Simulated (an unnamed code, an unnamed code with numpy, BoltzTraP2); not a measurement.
# MgPbSe2 (invented, alpha-NaFeO2 type): band edges, effective masses and transport, part 4 of 4

Wanted: the gap, valleys, effective masses and constant-relaxation-time transport of MgPbSe2 (invented, alpha-NaFeO2 type).

unnamed code; DFT LDA, scalar-relativistic, plane waves, PAW.

So far, gap on the ground-state mesh (eV): step 2 (a first look on a coarse mesh) 1.13; step 3 (rough relaxation) 0.552; step 4 (relaxing the structure) 0.545; step 5 (tighter thresholds) 0.545; step 9 (curvature at the band edges) 0.545. Also hole density-of-states mass at 300 K (m_e): step 10 (transport from the interpolated bands) 0.295.

### Step 11. The same bands in BoltzTraP2

A public code on the same bands checks the own sums.

This step: DFT LDA, scalar-relativistic, plane waves, PAW; rigid bands, constant relaxation time (BoltzTraP2 26.3.1).

The run is started by

```sh
$ btp2 -vv -n 2 interpolate -m 8 -e -0.1 -E 0.1 boltztrap.boltztrap
$ btp2 -vv -n 2 integrate interpolation.bt2 250:800:250
```

Numbers of over 12 decimals in the logs are rounded to 6 here.

Log:

```text
[... loader messages cut ...]
INFO    │ successfully loaded a VASP calculation
INFO    │ Fermi energy: 0.357051
INFO    │ Number of independent second-order linear response tensors: 2
INFO    │ Nvalence (before BANDANA) = 56.0
INFO    │ BANDANA output
INFO    │ 23 0.161063 0.275724 True
INFO    │ 24 0.179939 0.277361 True
INFO    │ 25 0.196797 0.291506 True
INFO    │ 26 0.231012 0.292022 True
INFO    │ 27 0.256489 0.347038 True
INFO    │ 28 0.367073 0.426840 True
INFO    │ 29 0.402297 0.455358 True
INFO    │ 30 0.432241 0.479473 True
INFO    │ 31 0.450458 0.538270 True
INFO    │ Nvalence (after BANDANA chops off low and high lying bands) = 10.0
INFO    │ there are 580 irreducible k points in the input
INFO    │ 4640 irreducible k points have been requested
INFO    │ 12 unique rotations
INFO    │ 55680 total k points in the sphere
INFO    │ 4854 irreducible k points have been generated
INFO    │ the interpolation took 1.59 s
INFO    │ about to save the results to <dir>
INFO    │ saving the results took 0.245 s
INFO    │ successfully loaded a BT2 calculation
INFO    │ Fermi energy: 0.357051
INFO    │ sucessfully loaded interpolation.bt2
INFO    │ rebuilding the bands took 2.09 s
INFO    │ computing the DOS took 1.68 s
INFO    │ smoothing the DOS took 0.000609 s
INFO    │ Temperatures: [250. 500. 750.]
INFO    │ Fermi level from DFT: 0.357051
INFO    │ Refined Fermi level: 0.357046
INFO    │ Intrinsic chemical potential for each T: [0.35704579 0.35704579 0.35485375]
INFO    │ Chemical potentials: [0.1824465  0.18284197 0.18323744 0.18363291 0.18402838 0.18442385
INFO    │  ...
INFO    │ computing the FD moments took 0.252 s
INFO    │ trace output file: interpolation.trace
INFO    │ conductivity/seebeck output file: interpolation.condtens
INFO    │ Hall coefficient output file: interpolation.halltens
INFO    │ JSON output file: interpolation.btj
```

Run time: 9.9 s. Hardware: 2 threads of Intel Xeon Platinum 8488C (Sapphire Rapids), shared host; peak memory 1.1 GiB; 13 s of CPU time.

Resolved: 1.6 or more steps of the interpolation mesh to the thermal or Fermi wavevector, and some 400 points in the thermal shell; interpolated between the rows of .condtens and .halltens to the stated doping; y agrees with x. Transport, by row:

```
T (K)  doping (cm^-3, + holes)  mu - E_VBM (eV)  S x (uV/K)  S z (uV/K)  sigma/tau x (1/(Ω m s))  sigma/tau z (1/(Ω m s))  kappa_e/tau x (W/(m K s))  kappa_e/tau z (W/(m K s))  R_H xyz, B along z (cm³/C)  resolved by the mesh
  250                 -1.00e21           0.8042       -44.8       -45.2                  6.73e19                  1.40e20                    3.96e14                    8.27e14                    -0.00481                   yes
  250                 -3.00e20           0.6937       -83.1       -78.6                  2.20e19                  4.75e19                    1.31e14                    2.81e14                     -0.0148                    no
  250                 -1.00e20           0.6268      -116.1      -113.3                  7.63e18                  1.70e19                    4.82e13                    1.04e14                     -0.0412                    no
  250                 -3.00e19           0.5749      -176.8      -178.2                  2.42e18                  5.31e18                    1.37e13                    2.99e13                      -0.131                    no
  250                 -1.00e19           0.5421      -259.3      -259.4                  8.19e17                  1.80e18                    4.32e12                    9.59e12                       -0.39                    no
  250                 -1.00e18            0.488      -452.7      -451.1                  8.20e16                  1.82e17                    4.16e11                    9.40e11                       -3.92                    no
  250                  1.00e18           0.0214       322.1       302.3                  6.00e16                  2.06e17                    3.10e11                    8.96e11                        6.42                    no
  250                  1.00e19          -0.0476         150       127.1                  5.95e17                  1.84e18                    3.26e12                    8.91e12                       0.644                    no
  250                  3.00e19          -0.1081        88.5        66.9                  1.87e18                  4.71e18                    1.05e13                    2.58e13                       0.211                    no
  250                  1.00e20           -0.232        41.5        29.5                  6.33e18                  1.20e19                    3.80e13                    6.92e13                      0.0642                   yes
  250                  3.00e20          -0.4334        23.1        13.6                  1.76e19                  2.36e19                    1.17e14                    1.42e14                      0.0215                   yes
  250                  1.00e21          -0.7605        23.3         8.6                  5.13e19                  4.24e19                    3.27e14                    2.63e14                     0.00524                   yes
  500                 -1.00e21           0.7941       -86.8       -86.1                  6.56e19                  1.37e20                    7.26e14                    1.54e15                    -0.00488                   yes
  500                 -3.00e20           0.6737        -146      -142.7                  2.13e19                  4.56e19                    2.40e14                    5.15e14                     -0.0151                   yes
  500                 -1.00e20           0.5966      -209.8      -206.2                  7.38e18                  1.60e19                    8.72e13                    1.86e14                     -0.0433                   yes
  500                 -3.00e19           0.5304      -295.5      -292.6                  2.27e18                  4.95e18                    2.70e13                    5.75e13                      -0.141                   yes
  500                 -1.00e19           0.4784        -384      -381.3                  7.62e17                  1.66e18                    9.06e12                    1.93e13                      -0.418                   yes
  500                 -1.00e18            0.377      -577.6      -574.3                  7.67e16                  1.68e17                    1.02e12                    2.23e12                       -4.15                   yes
  500                  1.00e18           0.0942       419.9         389                  6.13e16                  1.72e17                    7.49e11                    1.69e12                        6.35                   yes
  500                  1.00e19          -0.0182       232.7       201.8                  6.15e17                  1.61e18                    6.31e12                    1.40e13                       0.638                   yes
  500                  3.00e19          -0.0926         152       124.1                  1.88e18                  4.36e18                    1.98e13                    4.12e13                       0.212                   yes
  500                  1.00e20          -0.2239        84.1        60.5                  6.30e18                  1.14e19                    7.22e13                    1.23e14                      0.0641                   yes
  500                  3.00e20          -0.4272        48.7        29.7                  1.81e19                  2.32e19                    2.18e14                    2.71e14                       0.021                   yes
  500                  1.00e21          -0.7477        40.1        27.4                  5.17e19                  4.25e19                    6.92e14                    5.86e14                      0.0052                   yes
  750                 -1.00e21           0.7769        -121      -120.9                  6.33e19                  1.33e20                    9.78e14                    2.08e15                    -0.00495                   yes
  750                 -3.00e20           0.6427      -195.4        -193                  2.04e19                  4.34e19                    3.22e14                    6.89e14                     -0.0156                   yes
  750                 -1.00e20           0.5501      -273.7      -270.7                  7.02e18                  1.50e19                    1.14e14                    2.44e14                     -0.0454                   yes
  750                 -3.00e19           0.4633      -368.9      -365.7                  2.14e18                  4.60e18                    3.61e13                    7.74e13                      -0.149                   yes
  750                 -1.00e19           0.3898      -456.5      -452.9                  7.21e17                  1.55e18                    1.48e13                    3.21e13                      -0.438                   yes
  750                 -1.00e18            0.258      -419.8      -404.2                  1.16e17                  2.55e17                    2.03e13                    4.46e13                       -1.66                   yes
  750                  1.00e18           0.1668       187.4       180.2                  1.06e17                  2.48e17                    2.16e13                    4.44e13                        2.23                   yes
  750                  1.00e19           0.0263       281.1       245.6                  6.26e17                  1.44e18                    1.26e13                    2.38e13                       0.628                   yes
  750                  3.00e19          -0.0659       199.8       165.5                  1.88e18                  3.96e18                    3.02e13                    5.34e13                       0.212                   yes
  750                  1.00e20          -0.2092         121        89.8                  6.24e18                  1.08e19                    1.05e14                    1.61e14                      0.0638                   yes
  750                  3.00e20          -0.4159        74.4        46.9                  1.79e19                  2.25e19                    3.26e14                    3.87e14                      0.0208                   yes
  750                  1.00e21          -0.7263        63.8        49.6                  5.11e19                  4.30e19                    1.07e15                    9.93e14                     0.00514                   yes
```

### Step 12. Transport again, with the gap or the interpolation changed

Another number of star functions tests whether the interpolation has settled.

This step: DFT LDA, scalar-relativistic, plane waves, PAW (unnamed code with numpy post-processing).

Numbers from this step:

```yaml
hole_density_of_states_mass_at_300_k: 0.294 m_e, all valleys
electron_density_of_states_mass_at_300_k: 0.848 m_e, all valleys; rough where light
```

Mean of the diagonal. Seebeck coefficient against n-type doping:

```
n-type doping (cm^-3)  300 K (μV/K)  600 K (μV/K)  900 K (μV/K)
               1.0e17          -680          -315          -136
               1.0e18          -482          -587          -238
               3.0e18          -389          -518          -386
               1.0e19          -289          -419          -459
               3.0e19          -206          -329          -396
               1.0e20          -137          -238          -301
               3.0e20         -95.3          -167          -219
               1.0e21           -54          -101          -138
```

Mean of the diagonal. Seebeck coefficient against p-type doping:

```
p-type doping (cm^-3)  300 K (μV/K)  600 K (μV/K)  900 K (μV/K)
               1.0e17           538          56.7          -112
               1.0e18           342           402          -6.2
               3.0e18           252           340           162
               1.0e19           162           245           263
               3.0e19          94.8           163           209
               1.0e20          46.6          90.6           130
               3.0e20          25.5          51.6            80
               1.0e21          18.6          45.1          72.6
```

The hot, lightly doped rows show conduction by both carriers. Its onset is set by the gap, which a semilocal level does not get right.

Settings: bands on 18×18×18 points, 7675 star functions (12 a point), sums on 120×120×120; no shift of the gap.

For p-type 1e18 cm⁻³ at 900 K the Seebeck coefficient goes from -6 to -6 µV/K.

### Step 13. What came out

```json
{
 "gap": "0.545 eV, indirect",
 "valence-band maximum": "T",
 "conduction-band minimum": "F",
 "electron masses (mₑ)": "0.133, 0.202, 2.18",
 "electron valleys": "3",
 "hole masses (mₑ)": "0.118, 0.451, 0.451",
 "Seebeck coefficient at 300 K, n-type 1e19 cm⁻³ (x, y, z)": "-288, -288, -289 µV/K",
 "Seebeck coefficient at 300 K, p-type 1e19 cm⁻³ (x, y, z)": "167, 167, 149 µV/K"
}
```

**Reading.** MgPbSe2 (invented, alpha-NaFeO2 type) has an indirect gap of 0.55 eV at this level, from T to F, with conductivity masses of 0.23 mₑ (from the curvature) for electrons and 0.23 mₑ for holes. The conduction valley is strongly anisotropic: its heaviest mass is 16 times its lightest. A second conduction valley lies only 0.099 eV higher and fills at high doping or temperature. At 1e20 cm⁻³ and 300 K the power factor over τ is larger for electrons, by a factor of 12; equal relaxation times are assumed, which favours heavy bands. At low doping and high temperature, carriers excited across this gap cut the Seebeck coefficient and raise the Lorenz number. Between 1e17 and 1e18 cm⁻³ the Seebeck coefficient of holes falls by 196 µV/K, the (k/e) ln 10 = 198 µV/K a decade of a non-degenerate gas. The Lorenz number goes from 1.84 there (1.86 for one parabolic band at constant τ) to 2.52 at 1e21 cm⁻³, near the degenerate limit of 2.44, in 1e-8 V²/K². At 300 K and 1e18 cm⁻³ the electrons give a Lorenz number of 2.20e-8 V²/K², against 1.86e-8 for one parabolic band: non-parabolic or further bands raise it, and so does an edge that the interpolation resolves poorly, so the value is rough. Semilocal functionals usually give gaps that are too small, and light masses that are too light along with them. Spin–orbit coupling is left out, which can shift and split bands of the heavier elements. The structure was built on a prototype and is not known to exist; its stability against other structures was not tested.

[Launcher and loader lines and one remark on files are left out of these logs.]

[Logs are printed without paths, hosts, clocks, repeated set-up lines and the standing remarks that a program may print on its own settings, such as how far it seeks lower states.]

[Hosts, paths, dates, database ids (printed as entryN), source tags and the programs' standing remarks are cut or masked in the printed files.]
